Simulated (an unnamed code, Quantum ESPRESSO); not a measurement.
# puckered SnS, 1 layer against a metal electrode: the electrode's level over the Fermi level at a withheld member of a series

Method. Quantum ESPRESSO 7.5, PBE, GBRV ultrasoft. The slab is relaxed neutral under PBE-D3(BJ), then held. ESM with bc3: vacuum below and a metal electrode about 6 Å above the top atoms. Fermi-Dirac smearing of 0.004 Ry and a dense mesh. Charges are set per cell from the starting area. The series steps the charge of the slab (positive: electrons removed).

| charge of the slab | electrode's level over the Fermi level (eV) |
| --- | --- |
| 1 ×10¹³ e/cm² | 5.284 |
| 2 ×10¹³ e/cm² | 6.210 |
| 3 ×10¹³ e/cm² | 7.123 |
| 4.5 ×10¹³ e/cm² | 8.490 |
| 6 ×10¹³ e/cm² | 9.858 |
| 7 ×10¹³ e/cm² | 10.773 |

To predict: What is the electrode's level over the Fermi level at 8 ×10¹³ e/cm²?

By hand: The rows at 6 ×10¹³ e/cm² and 7 ×10¹³ e/cm² give a slope of (10.773 − (9.858))/(7 − (6)) = 0.915, so a straight line gives 11.688 eV. A parabola through these and the row at 4.5 ×10¹³ e/cm² gives 11.690 eV.

**Check.** 11.689 eV. The line misses by −0.001 and the parabola by +0.001 eV. Both misses are under 5 % of the step from the nearer row.

**Limits.** Vacuum fills the gap; ions don't answer the charge; added electrons can spill towards the electrode at the most negative charges. Charges count on the starting cell, which the relaxation changed by some per cent. Members without a usable value, or on the other side of zero field or charge, are not listed.

Wall times in the study that this comes from, which may hold more runs than are used here (Quantum ESPRESSO's pw.x, SCF, PBE, SnS, 4 atoms, k-mesh 16×18×1, cutoff 40 Ry): 10 runs, 3.4 to 4.9 min each, on 4 MPI ranks of Arm Neoverse V1, shared host.
